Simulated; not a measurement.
Records of electronic-structure calculations.

```cif
data_sige
_symmetry_space_group_name_H-M 'Pm-3m'
_symmetry_Int_Tables_number 221
_cell_length_a 3.1994
_cell_length_b 3.1994
_cell_length_c 3.1994
_cell_angle_alpha 90.000
_cell_angle_beta 90.000
_cell_angle_gamma 90.000
_cell_volume 32.75
loop_
_atom_site_label
_atom_site_type_symbol
_atom_site_symmetry_multiplicity
_atom_site_Wyckoff_symbol
_atom_site_fract_x
_atom_site_fract_y
_atom_site_fract_z
_atom_site_occupancy
Si1 Si 1 a 0.00000 0.00000 0.00000 1
Ge1 Ge 1 b 0.50000 0.50000 0.50000 1
_calc_subject 'SiGe (model cell, started as CsCl type): the cell at rest'
_calc_method 'DFT PBEsol, scalar-relativistic, plane waves, PAW'
_calc_program 'unnamed code'
_calc_settings_of_one_run 'cutoff 420 eV, 16×16×16 k-mesh, Methfessel-Paxton occupations, smearing width 0.2 eV'
_calc_cost '4 runs, 10 s in all on 4 threads of Arm Neoverse V2, shared host (the runs of this entry)'
_calc_notes 'The structure was built from a prototype and need not be the compound’s stable phase. The starting cell was built on a prototype and not taken from a measurement, so the phase need not exist.'
_calc_space_group_after_relaxation_within_0p01_a 'Pm-3m'
_calc_lattice_constant_a '3.199 Å'
_calc_lattice_constant_b '3.199 Å'
_calc_lattice_constant_c '3.199 Å'
_calc_volume_per_atom '16.4 Å³'
```

[Logs are printed without paths, hosts, clocks, repeated set-up lines and the standing remarks that a program may print on its own settings, such as how far it seeks lower states.]

[Hosts, paths, dates, database ids (printed as entryN), source tags and the programs' standing remarks are cut or masked in the printed files.]
